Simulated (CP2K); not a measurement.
Consider urea at its PBE geometry (Å).

```xyz
8

N     0.9608   -0.1753    0.6919
C     0.0948    0.4558   -0.1977
N    -1.0536   -0.2714   -0.4969
O     0.3229    1.5655   -0.6811
H     0.9690   -1.1903    0.7199
H     1.8781    0.2573    0.7289
H    -1.7655    0.2838   -0.9603
H    -1.4064   -0.9254    0.1952
```

Method: CP2K XAS_TDP, all-electron GAPW, PBEh(45%), aug-cc-pVDZ, TDA, GW2X-corrected core level, no relativity.

Q: Where do the C K-edge lines lie, and how strong are they?

Leading lines: C2 291.00 eV. The leading line of an atom is its first one with 35 % of the strongest within 2.5 eV of its lowest line over the strength cut. Core ionisation energies at this level: C2 296.36 eV.

The first six lines of each atom with a strength over 0.0015:

```
                    atom  energy (eV)  states  strength, one atom  above the computed threshold
C2 (bonded to 2 N and O)       291.00       1              0.0789                              
                               295.13       1              0.0032                              
                               295.94       1              0.0020                              
                               296.31       1              0.0053                              
                               296.35       1              0.0049                              
                               297.01       1              0.0040                           yes
```

Lines are vertical, at one geometry, with no vibrational structure. GW2X ionisation energies and lines can be off by 1 to 2 eV either way, and a good line position may hide errors that cancel. These values hold no scalar relativity, about 0.1 eV for C 1s. Rydberg lines, and the discretised continuum above threshold, depend on the basis and the box.

Measured cost: 13 s on 2 threads of Arm Neoverse V1, shared host (CP2K, core-level spectrum, PBEh(45%), all-electron, CH4N2O, 8 atoms, basis aug-cc-pVDZ).

[Banner, clock and machine lines of the logs are left out without a mark of their own.]

[Logs are printed without paths, hosts, clocks, repeated set-up lines and the standing remarks that a program may print on its own settings, such as how far it seeks lower states.]

[Hosts, paths, dates, database ids (printed as entryN), source tags and the programs' standing remarks are cut or masked in the printed files.]
